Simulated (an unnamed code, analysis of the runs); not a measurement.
# From contact to tunnelling in a linear B chain, part 3 of 4

Wanted: the passage from contact to tunnelling in a linear B chain.

unnamed code; DFT PBE, plane waves, PAW; relaxation of a chain's period (the session's first sound run).

So far, conductance of the junction (G₀): step 4 (the open system, stretch of the bond -0.2 Å) 1.97; step 5 (stretch of the bond 0.3 Å) 1.92.

## 7. Transmission between the leads, stretch of the bond 0.7 Å

This step: DFT PBE, plane waves, PAW; transmission of a junction in a chain (unnamed code).

The bond is now opened by 0.7 Å, the other bonds kept.

The cell differs from the one that the last finished run ended in (c 25.085 → 25.485 Å).

File input.yaml:

```yaml
crystal:
  lattice:
    - [7.5, 0.0, 0.0]
    - [0.0, 7.5, 0.0]
    - [0.0, 0.0, 25.4847607315]
  atoms:
    - { symbol: B, position: [0.5, 0.5, 0.0] }
    - { symbol: B, position: [0.5, 0.5, 0.060783288] }
    - { symbol: B, position: [0.5, 0.5, 0.121566576] }
    - { symbol: B, position: [0.5, 0.5, 0.182349863] }
    - { symbol: B, position: [0.5, 0.5, 0.243133151] }
    - { symbol: B, position: [0.5, 0.5, 0.303916439] }
    - { symbol: B, position: [0.5, 0.5, 0.364699727] }
    - { symbol: B, position: [0.5, 0.5, 0.425483015] }
    - { symbol: B, position: [0.5, 0.5, 0.513733698] }
    - { symbol: B, position: [0.5, 0.5, 0.574516985] }
    - { symbol: B, position: [0.5, 0.5, 0.635300273] }
    - { symbol: B, position: [0.5, 0.5, 0.696083561] }
    - { symbol: B, position: [0.5, 0.5, 0.756866849] }
    - { symbol: B, position: [0.5, 0.5, 0.817650137] }
    - { symbol: B, position: [0.5, 0.5, 0.878433424] }
    - { symbol: B, position: [0.5, 0.5, 0.939216712] }
kpoints:
  mp_grid: { grid: [1, 1, 5] }
scf:
  occupations: { method: fermi_dirac, width: 0.05 }
hamiltonian:
  xc: pbe
output:
  transmission:
    e_range: [-2, 2]
    de: 0.035
    kmesh: [1, 1]
    reduced_basis: true
    leads: [[15, 0]]
  dos: { projected: true, e_range: [-4, 3] }
  write_potential: true
  write_density: true
  volumetric_format: npy
```

On the command line:

```console
$ dft run input.yaml --threads 4 --pin off --max-ram 8192MiB --backend cpu --events-out ev --progress --plain --runs-dir out
```

Numbers of over 12 decimals in the logs are rounded to 6 here.

The program printed:

```text
[...]
Crystal: 16 atoms, lattice volume = 1433.518 Å³
Basis set: ecut = 420 eV, 28029 PW (Γ)
Bands: 40, of which v1, the nominal top of the filled ones, is band 24 counted from 1 (23 counted from 0)
Symmetry: 16 space group operations
[...]
k-points: 3 of 5
[...]
basis      : 497 plane waves across, 32 finite elements along
  points     : 1, standing for a mesh of 1 x 1
[...]
filled         : 53.4 meV over the level at which it is neutral
    channels       : 2.000000e0 a spin
[...]
junction   : crystal 0 to crystal 0, -0.20 to 23.74 Å
    transmission   : 1.489754e0 a spin
[...]
conductance    : 2.0381e14 S/m² at 300 K (2.0370e14 on every other energy)
[...]
resistance     : 1.2766e-3 Ω µm² beyond half of each lead's own
[key lines of the parts left out:]
SCF converged after 8 iterations
Free energy (F): -2465.174124 eV
Fermi energy:    -4.515117 eV
```

Wall time 15 s (4 threads of Intel Xeon Platinum 8375C at 2.90GHz (Ice Lake), shared host); peak memory 1.6 GiB.

Table of transmission, one spin by energy, zero at the Fermi level:

energy (eV), transmission, one spin and a bar:
```
   -2.000       0.00 
   -1.790       0.00 
   -1.615       0.00 
   -1.405       0.00 
   -1.195       0.00 
   -0.985       0.00 
   -0.810       0.61 ############
   -0.600       0.72 ##############
   -0.390       1.02 ####################
   -0.215       1.40 ############################
   -0.075       1.51 ##############################
   -0.005       1.49 ##############################
    0.205       1.28 ##########################
    0.415       1.06 #####################
    0.590       0.95 ###################
    0.800       0.89 ##################
    1.010       0.89 ##################
    1.185       0.89 ##################
    1.395       0.89 ##################
    1.605       0.89 ##################
    1.815       0.89 ##################
```

The conductance is 1.48 G₀, with 2 channels a spin open in the lead. The conductance is 0.77 times that of the last run that gave one. The lead's Hamiltonian steps by 69.8 meV, which the program calls too much for a lead. The largest term of the program's error estimate is 5 %.

## 8. Transmission between the leads, stretch of the bond 1.2 Å

The bond is now opened by 1.2 Å, the other bonds kept.

The cell differs from the one that the last finished run ended in (c 25.485 → 25.985 Å).

input.yaml, the sections that differ from step 7:

```yaml
crystal:
  lattice:
    - [7.5, 0.0, 0.0]
    - [0.0, 7.5, 0.0]
    - [0.0, 0.0, 25.9847607315]
  atoms:
    - { symbol: B, position: [0.5, 0.5, 0.0] }
    - { symbol: B, position: [0.5, 0.5, 0.059613693] }
    - { symbol: B, position: [0.5, 0.5, 0.119227386] }
    - { symbol: B, position: [0.5, 0.5, 0.178841079] }
    - { symbol: B, position: [0.5, 0.5, 0.238454772] }
    - { symbol: B, position: [0.5, 0.5, 0.298068464] }
    - { symbol: B, position: [0.5, 0.5, 0.357682157] }
    - { symbol: B, position: [0.5, 0.5, 0.41729585] }
    - { symbol: B, position: [0.5, 0.5, 0.523090457] }
    - { symbol: B, position: [0.5, 0.5, 0.58270415] }
    - { symbol: B, position: [0.5, 0.5, 0.642317843] }
    - { symbol: B, position: [0.5, 0.5, 0.701931536] }
    - { symbol: B, position: [0.5, 0.5, 0.761545228] }
    - { symbol: B, position: [0.5, 0.5, 0.821158921] }
    - { symbol: B, position: [0.5, 0.5, 0.880772614] }
    - { symbol: B, position: [0.5, 0.5, 0.940386307] }
# kpoints, scf, hamiltonian, output: as in step 7
```

The program printed:

```text
[...]
Crystal: 16 atoms, lattice volume = 1461.643 Å³
Basis set: ecut = 420 eV, 28591 PW (Γ)
Bands: 40, of which v1, the nominal top of the filled ones, is band 24 counted from 1 (23 counted from 0)
Symmetry: 16 space group operations
[...]
k-points: 3 of 5
[...]
basis      : 497 plane waves across, 33 finite elements along
  points     : 1, standing for a mesh of 1 x 1
[...]
filled         : 75.0 meV over the level at which it is neutral
    channels       : 2.000000e0 a spin
[...]
junction   : crystal 0 to crystal 0, -0.20 to 24.24 Å
    transmission   : 6.228210e-1 a spin
[...]
conductance    : 8.4368e13 S/m² at 300 K (8.4254e13 on every other energy)
[...]
resistance     : 8.2230e-3 Ω µm² beyond half of each lead's own
[key lines of the parts left out:]
SCF converged after 9 iterations
Free energy (F): -2463.301362 eV
Fermi energy:    -4.540438 eV
```

It took 14 s on 4 threads; peak memory 1.6 GiB; 50 s of CPU time.

The transmission, one spin by energy, zero at the Fermi level:

```csv
energy (eV),"transmission, one spin"
-2.000,0
-1.895,0
-1.790,0
-1.685,0
-1.615,0
-1.510,0
-1.405,0
-1.300,0
-1.195,0
-1.090,0
-0.985,4.2e-4
-0.915,0.00864
-0.810,0.125
-0.705,0.178
-0.600,0.160
-0.495,0.186
-0.390,0.268
-0.285,0.409
-0.215,0.516
-0.110,0.626
-0.075,0.637
-0.005,0.623
0.100,0.540
0.205,0.442
0.310,0.364
0.415,0.310
0.485,0.286
0.590,0.262
0.695,0.250
0.800,0.245
0.905,0.245
1.010,0.247
1.115,0.251
1.185,0.254
1.290,0.257
1.395,0.260
1.500,0.263
1.605,0.265
1.710,0.267
1.815,0.269
1.885,0.271
```

The conductance is 0.612 G₀, with 2 channels a spin open in the lead. The conductance is 0.41 times that of the last run that gave one. The lead's Hamiltonian steps by 95.8 meV, which the program calls too much for a lead. The largest term of the program's error estimate is 17 %.

## 9. Transmission between the leads, stretch of the bond 1.8 Å

The bond is now opened by 1.8 Å, the other bonds kept.

The cell differs from the one that the last finished run ended in (c 25.985 → 26.585 Å).

File input.yaml:

```yaml
crystal:
  lattice:
    - [7.5, 0.0, 0.0]
    - [0.0, 7.5, 0.0]
    - [0.0, 0.0, 26.5847607315]
  atoms:
    - { symbol: B, position: [0.5, 0.5, 0.0] }
    - { symbol: B, position: [0.5, 0.5, 0.058268252] }
    - { symbol: B, position: [0.5, 0.5, 0.116536505] }
    - { symbol: B, position: [0.5, 0.5, 0.174804757] }
    - { symbol: B, position: [0.5, 0.5, 0.233073009] }
    - { symbol: B, position: [0.5, 0.5, 0.291341262] }
    - { symbol: B, position: [0.5, 0.5, 0.349609514] }
    - { symbol: B, position: [0.5, 0.5, 0.407877766] }
    - { symbol: B, position: [0.5, 0.5, 0.533853982] }
    - { symbol: B, position: [0.5, 0.5, 0.592122234] }
    - { symbol: B, position: [0.5, 0.5, 0.650390486] }
    - { symbol: B, position: [0.5, 0.5, 0.708658738] }
    - { symbol: B, position: [0.5, 0.5, 0.766926991] }
    - { symbol: B, position: [0.5, 0.5, 0.825195243] }
    - { symbol: B, position: [0.5, 0.5, 0.883463495] }
    - { symbol: B, position: [0.5, 0.5, 0.941731748] }
kpoints:
  mp_grid: { grid: [1, 1, 5] }
scf:
  occupations: { method: fermi_dirac, width: 0.05 }
hamiltonian:
  xc: pbe
output:
  transmission:
    e_range: [-2, 2]
    de: 0.035
    kmesh: [1, 1]
    reduced_basis: true
    leads: [[15, 0]]
  dos: { projected: true, e_range: [-4, 3] }
  write_potential: true
  write_density: true
  volumetric_format: npy
  elf: true
```

The program printed:

```text
[...]
Crystal: 16 atoms, lattice volume = 1495.393 Å³
Basis set: ecut = 420 eV, 29297 PW (Γ)
Bands: 40, of which v1, the nominal top of the filled ones, is band 24 counted from 1 (23 counted from 0)
Symmetry: 16 space group operations
[...]
k-points: 3 of 5
[...]
basis      : 497 plane waves across, 33 finite elements along
  points     : 1, standing for a mesh of 1 x 1
[...]
filled         : 83.0 meV over the level at which it is neutral
    channels       : 2.000000e0 a spin
[...]
junction   : crystal 0 to crystal 0, -0.20 to 24.84 Å
    transmission   : 1.192187e-1 a spin
[...]
conductance    : 1.6073e13 S/m² at 300 K (1.6045e13 on every other energy)
[...]
resistance     : 5.8585e-2 Ω µm² beyond half of each lead's own
[key lines of the parts left out:]
SCF converged after 10 iterations
Free energy (F): -2461.897663 eV
Fermi energy:    -4.577732 eV
```

It took 14 s on 4 threads; peak memory 1.6 GiB; 50 s of CPU time.

Table of transmission, one spin by energy, zero at the Fermi level:

```csv
energy (eV),"transmission, one spin"
-2.000,0
-1.895,0
-1.790,0
-1.685,0
-1.615,0
-1.510,0
-1.405,0
-1.300,0
-1.195,0
-1.090,0
-0.985,6.9e-5
-0.915,0.00122
-0.810,0.0187
-0.705,0.0264
-0.600,0.0230
-0.495,0.0272
-0.390,0.0409
-0.285,0.0676
-0.215,0.0909
-0.110,0.119
-0.040,0.122
-0.005,0.119
0.100,0.0999
0.205,0.0787
0.310,0.0630
0.415,0.0531
0.485,0.0489
0.590,0.0450
0.695,0.0433
0.800,0.0430
0.905,0.0436
1.010,0.0448
1.115,0.0462
1.185,0.0472
1.290,0.0486
1.395,0.0499
1.500,0.0510
1.605,0.0522
1.710,0.0533
1.815,0.0546
1.885,0.0555
```

The conductance is 0.117 G₀, with 2 channels a spin open in the lead. The conductance is 0.19 times that of the last run that gave one. The lead's Hamiltonian steps by 104.8 meV, which the program calls too much for a lead. The largest term of the program's error estimate is 22 %.

## 10. Conductance and thermopower from T(E)

This step: Landauer integrals over the computed T(E), interpolated linearly between its energies (analysis of the runs above).

Numbers from this step:

```yaml
conductance_at_300_k_interpolated_from_t_e: 0.1165 G₀
thermopower_at_300_k: 6.514 μV/K
lorenz_number_over_l0: 0.9486
```

T(E) held rigid; rough near sharp steps of T(E). Conductance at 300 K against shift of the leads' level:

shift of the leads' level (eV), log10 conductance at 300 K (G₀) and a bar from the least value:
```
    -0.95       -2.9 
    -0.85       -2.0 ##############
    -0.75       -1.6 ####################
    -0.70       -1.6 ####################
    -0.60       -1.6 ####################
    -0.50       -1.6 #####################
    -0.40       -1.4 #######################
    -0.30       -1.2 ##########################
    -0.25       -1.1 ###########################
    -0.15       -1.0 #############################
    -0.05       -0.9 ##############################
     0.05       -1.0 #############################
     0.15       -1.0 ############################
     0.20       -1.1 ###########################
     0.30       -1.2 ##########################
     0.40       -1.3 #########################
     0.50       -1.3 ########################
     0.55       -1.3 ########################
     0.65       -1.4 ########################
     0.75       -1.4 #######################
     0.85       -1.4 #######################
     0.95       -1.4 ########################
     1.00       -1.3 ########################
     1.10       -1.3 ########################
     1.20       -1.3 ########################
     1.30       -1.3 ########################
     1.40       -1.3 ########################
     1.45       -1.3 ########################
     1.55       -1.3 #########################
     1.65       -1.3 #########################
```

T(E) held rigid; rough near sharp steps of T(E). Table of thermopower at 300 K by shift of the leads' level:

shift of the leads' level (eV), thermopower at 300 K (μV/K) and a bar from the least value:
```
    -0.95       -235 
    -0.85       -104 ################
    -0.70          1 ############################
    -0.60         -2 ############################
    -0.45        -28 #########################
    -0.35        -34 ########################
    -0.20        -22 #########################
    -0.10         -7 ###########################
     0.05         11 #############################
     0.15         16 ##############################
     0.30         14 ##############################
     0.40         11 #############################
     0.55          5 #############################
     0.65          3 ############################
     0.80          0 ############################
     0.90         -1 ############################
     1.05         -2 ############################
     1.15         -2 ############################
     1.30         -2 ############################
     1.40         -2 ############################
     1.55         -2 ############################
     1.65         -2 ############################
```

The two levels move by half the bias each and T(E) is held rigid. The current from the zero-bias T(E) by bias:

```csv
bias (V),current from the zero-bias T(E) (μA)
0.000,0
0.100,0.897
0.200,1.76
0.300,2.57
0.400,3.29
0.500,3.92
0.600,4.46
0.700,4.93
0.800,5.32
0.900,5.67
1.000,5.98
1.100,6.26
1.200,6.53
1.300,6.80
1.400,7.06
1.500,7.33
1.600,7.58
1.700,7.81
1.800,8.00
1.900,8.18
2.000,8.36
```

The thermopower is 6.51 μV/K. The Lorenz ratio is 0.95, where the Wiedemann-Franz law gives 1. Moving the level by up to 0.1 eV either way gives -7.1 to 14 μV/K.

## 11. The open system, stretch of the bond 2.5 Å

This step: DFT PBE, plane waves, PAW; transmission of a junction in a chain (unnamed code).

The bond is now opened by 2.5 Å, the other bonds kept.

The cell differs from the one that the last finished run ended in (c 26.585 → 27.285 Å).

File input.yaml:

```yaml
crystal:
  lattice:
    - [7.5, 0.0, 0.0]
    - [0.0, 7.5, 0.0]
    - [0.0, 0.0, 27.2847607315]
  atoms:
    - { symbol: B, position: [0.5, 0.5, 0.0] }
    - { symbol: B, position: [0.5, 0.5, 0.05677336] }
    - { symbol: B, position: [0.5, 0.5, 0.11354672] }
    - { symbol: B, position: [0.5, 0.5, 0.17032008] }
    - { symbol: B, position: [0.5, 0.5, 0.22709344] }
    - { symbol: B, position: [0.5, 0.5, 0.2838668] }
    - { symbol: B, position: [0.5, 0.5, 0.34064016] }
    - { symbol: B, position: [0.5, 0.5, 0.397413521] }
    - { symbol: B, position: [0.5, 0.5, 0.545813119] }
    - { symbol: B, position: [0.5, 0.5, 0.602586479] }
    - { symbol: B, position: [0.5, 0.5, 0.65935984] }
    - { symbol: B, position: [0.5, 0.5, 0.7161332] }
    - { symbol: B, position: [0.5, 0.5, 0.77290656] }
    - { symbol: B, position: [0.5, 0.5, 0.82967992] }
    - { symbol: B, position: [0.5, 0.5, 0.88645328] }
    - { symbol: B, position: [0.5, 0.5, 0.94322664] }
kpoints:
  mp_grid: { grid: [1, 1, 5] }
scf:
  occupations: { method: fermi_dirac, width: 0.05 }
hamiltonian:
  xc: pbe
output:
  transmission:
    e_range: [-2, 2]
    de: 0.035
    kmesh: [1, 1]
    reduced_basis: true
    leads: [[15, 0]]
  dos: { projected: true, e_range: [-4, 3] }
  write_potential: true
  write_density: true
  volumetric_format: npy
```

The program printed:

```text
[...]
Crystal: 16 atoms, lattice volume = 1534.768 Å³
Basis set: ecut = 420 eV, 30019 PW (Γ)
Bands: 40, of which v1, the nominal top of the filled ones, is band 24 counted from 1 (23 counted from 0)
Symmetry: 16 space group operations
[...]
k-points: 3 of 5
[...]
basis      : 497 plane waves across, 34 finite elements along
  points     : 1, standing for a mesh of 1 x 1
[...]
filled         : 57.6 meV over the level at which it is neutral
    channels       : 2.000000e0 a spin
[...]
junction   : crystal 0 to crystal 0, -0.20 to 25.54 Å
    transmission   : 1.190512e-2 a spin
[...]
conductance    : 1.6040e12 S/m² at 300 K (1.6015e12 on every other energy)
[...]
resistance     : 6.1983e-1 Ω µm² beyond half of each lead's own
[key lines of the parts left out:]
SCF converged after 13 iterations
Free energy (F): -2461.080741 eV
Fermi energy:    -4.652215 eV
```

Run time: 15 s. Hardware: 4 threads; peak memory 1.7 GiB; 54 s of CPU time.

Transmission, one spin against energy, zero at the Fermi level:

```csv
energy (eV),"transmission, one spin"
-2.000,0
-1.895,0
-1.790,0
-1.685,0
-1.615,0
-1.510,0
-1.405,0
-1.300,0
-1.195,0
-1.090,0
-0.985,7.7e-7
-0.915,3.1e-5
-0.810,7.3e-4
-0.705,0.00193
-0.600,0.00184
-0.495,0.00208
-0.390,0.00304
-0.285,0.00510
-0.215,0.00719
-0.110,0.0105
-0.005,0.0119
0.100,0.0107
0.205,0.00871
0.310,0.00704
0.415,0.00594
0.485,0.00546
0.590,0.00505
0.695,0.00490
0.800,0.00492
0.905,0.00507
1.010,0.00531
1.115,0.00560
1.185,0.00581
1.290,0.00612
1.395,0.00644
1.500,0.00674
1.605,0.00704
1.710,0.00734
1.815,0.00766
1.885,0.00789
```

The conductance is 0.0116 G₀, with 2 channels a spin open in the lead. The conductance is 0.100 times that of the last run that gave one. The lead's Hamiltonian steps by 104.0 meV, which the program calls too much for a lead. The largest term of the program's error estimate is 15 %.

## 12. The open system, stretch of the bond 3.3 Å

The bond is now opened by 3.3 Å, the other bonds kept.

The cell differs from the one that the last finished run ended in (c 27.285 → 28.085 Å).

input.yaml, the sections that differ from step 11:

```yaml
crystal:
  lattice:
    - [7.5, 0.0, 0.0]
    - [0.0, 7.5, 0.0]
    - [0.0, 0.0, 28.0847607315]
  atoms:
    - { symbol: B, position: [0.5, 0.5, 0.0] }
    - { symbol: B, position: [0.5, 0.5, 0.05515616] }
    - { symbol: B, position: [0.5, 0.5, 0.110312319] }
    - { symbol: B, position: [0.5, 0.5, 0.165468479] }
    - { symbol: B, position: [0.5, 0.5, 0.220624638] }
    - { symbol: B, position: [0.5, 0.5, 0.275780798] }
    - { symbol: B, position: [0.5, 0.5, 0.330936958] }
    - { symbol: B, position: [0.5, 0.5, 0.386093117] }
    - { symbol: B, position: [0.5, 0.5, 0.558750723] }
    - { symbol: B, position: [0.5, 0.5, 0.613906883] }
    - { symbol: B, position: [0.5, 0.5, 0.669063042] }
    - { symbol: B, position: [0.5, 0.5, 0.724219202] }
    - { symbol: B, position: [0.5, 0.5, 0.779375362] }
    - { symbol: B, position: [0.5, 0.5, 0.834531521] }
    - { symbol: B, position: [0.5, 0.5, 0.889687681] }
    - { symbol: B, position: [0.5, 0.5, 0.94484384] }
# kpoints, scf, hamiltonian, output: as in step 11
```

The program printed:

```text
[...]
Crystal: 16 atoms, lattice volume = 1579.768 Å³
Basis set: ecut = 420 eV, 30909 PW (Γ)
Bands: 40, of which v1, the nominal top of the filled ones, is band 24 counted from 1 (23 counted from 0)
Symmetry: 16 space group operations
[...]
k-points: 3 of 5
[...]
basis      : 497 plane waves across, 35 finite elements along
  points     : 1, standing for a mesh of 1 x 1
[...]
filled         : 38.9 meV over the level at which it is neutral
    channels       : 2.000000e0 a spin
[...]
junction   : crystal 0 to crystal 0, -0.20 to 26.34 Å
    transmission   : 8.123932e-4 a spin
[...]
conductance    : 1.0987e11 S/m² at 300 K (1.0975e11 on every other energy)
[...]
resistance     : 9.0983e0 Ω µm² beyond half of each lead's own
[key lines of the parts left out:]
SCF converged after 15 iterations
Free energy (F): -2460.738530 eV
Fermi energy:    -4.716822 eV
```

Elapsed: 16 s, on 4 threads; peak memory 1.7 GiB; 56 s of CPU time.

Transmission, one spin against energy, zero at the Fermi level:

```csv
energy (eV),"transmission, one spin"
-2.00,0
-1.90,0
-1.79,0
-1.69,0
-1.58,0
-1.48,0
-1.37,0
-1.23,0
-1.12,0
-1.02,0
-0.92,9.1e-7
-0.81,2.4e-5
-0.70,9.4e-5
-0.60,1.1e-4
-0.49,1.2e-4
-0.39,1.8e-4
-0.28,3.0e-4
-0.18,5.1e-4
-0.07,7.3e-4
-0.01,8.1e-4
0.03,8.2e-4
0.07,8.1e-4
0.17,7.2e-4
0.28,6.0e-4
0.38,5.1e-4
0.48,4.5e-4
0.59,4.2e-4
0.69,4.1e-4
0.80,4.2e-4
0.91,4.4e-4
1.01,4.7e-4
1.11,5.1e-4
1.22,5.5e-4
1.36,6.1e-4
1.47,6.5e-4
1.57,7.0e-4
1.68,7.5e-4
1.78,8.0e-4
1.89,8.5e-4
1.99,9.1e-4
```

The conductance is 8.0e-4 G₀, with 2 channels a spin open in the lead. The conductance is 0.068 times that of the last run that gave one. The lead's Hamiltonian steps by 97.5 meV, which the program calls too much for a lead. The largest term of the program's error estimate is 17 %.

[end of part 3 of 4]

[Logs are printed without paths, hosts, clocks, repeated set-up lines and the standing remarks that a program may print on its own settings, such as how far it seeks lower states.]

[Hosts, paths, dates, database ids (printed as entryN), source tags and the programs' standing remarks are cut or masked in the printed files.]
